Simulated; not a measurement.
## TiTe2 monolayer (2H): vibrational entropy S against temperature, fitted and tested on a withheld row

System: TiTe2 monolayer (2H), 1 Ti and 2 Te in the cell. Cell as run: a = 3.610, b = 3.610, c = 31.000 Å, angles 90.0, 90.0, 120.0°, 3 atoms. From the study “TiTe2 monolayer (2H): from the cell to its phonons”.

Method: DFT LDA, scalar-relativistic, plane waves, PAW; PAW set soft_1. Settings shared by all rows: cutoff 420 eV, 20×20×1 k-mesh, 4×4×1 q-mesh, Methfessel-Paxton occupations, smearing width 0.2 eV, PAW set soft 1. Values taken over the cell's volume include its vacuum. The program's warnings: symmetry narrowed by fft grid. In a sheet or slab the interpolated bending branch near Γ is rough, since the rotational sum rule isn't imposed. Spin-orbit coupling is left out, which can matter for the heavy elements here. The starting cell was built on a prototype and not taken from a measurement. These are harmonic frequencies at zero temperature: anharmonic shifts, linewidths and thermal expansion are left out.

Harmonic thermodynamic functions per atom, from the density of states. Interpolated from a 4×4×1 q mesh.

Computed values, one withheld:

```
temperature (K)  vibrational entropy S (J/mol-atom/K)
              0                                  0.00
            100                                 17.09
            200                                 31.53
            300                                 41.02
            400                                 47.96
            500                                     ?
            600                                 57.90
            700                                 61.71
            800                                 65.02
            900                                 67.94
           1000                                 70.55
```

What vibrational entropy S should the row at temperature = 500 K hold? Fit a suitable law to the other rows.

**Law.** At high temperature the harmonic entropy is S = 3R [ln(T/θ₀) + 1] + b/T², with kθ₀ the geometric mean of ħω, so S − 3R ln T is a straight line in 1/T² (3R = 24.943 J/(mol K), T in K). Only rows from 300 K up are used. In symbols, S − 3R ln T = c0 + c1 (10⁴/T²), with vibrational entropy S in J/mol-atom/K.

**Fit.** Least squares on 7 rows: the means are 0.0371096 for 10⁴/T² and -101.614 for S − 3R ln T; the sums about the means are Sxx = 0.00829651 and Sxy = 0.0408058. So c1 = Sxy/Sxx = 4.9184 and c0 = -101.614 − c1 × 0.0371096 = -101.797.

```
temperature (K)    10⁴/T²  S − 3R ln T  computed     fit  computed − fit
            300   0.11111    -101.2517     41.02  41.021          -0.001
            400    0.0625    -101.4875     47.96  47.958           0.002
            600  0.027778    -101.6612     57.90  57.901          -0.001
            700  0.020408    -101.6962     61.71  61.710           0.000
            800  0.015625    -101.7169     65.02  65.017           0.003
            900  0.012346    -101.7349     67.94  67.939           0.001
           1000      0.01    -101.7529     70.55  70.555          -0.005
```

The intercept is 3R (1 − ln θ₀), so θ₀ = exp(1 − c0/3R) = 161 K, or 112 cm⁻¹.

**Prediction.** At temperature = 500 K, 10⁴/T² = 0.04, the fit gives S − 3R ln T = -101.6003, so the law predicts 53.413 J/mol-atom/K. The computed value is 53.42 J/mol-atom/K, within one unit of its last digit of the prediction. The row lies between fitted rows, so this is an interpolation.

Cost of the run (DFPT phonons, LDA, TiTe2, 3 atoms, k-mesh 20×20×1, cutoff 420 eV, q-mesh 4×4×1): 25 min of wall time on 4 threads of Arm Neoverse V1, shared host.

[Logs are printed without paths, hosts, clocks, repeated set-up lines and the standing remarks that a program may print on its own settings, such as how far it seeks lower states.]

[Hosts, paths, dates, database ids (printed as entryN), source tags and the programs' standing remarks are cut or masked in the printed files.]
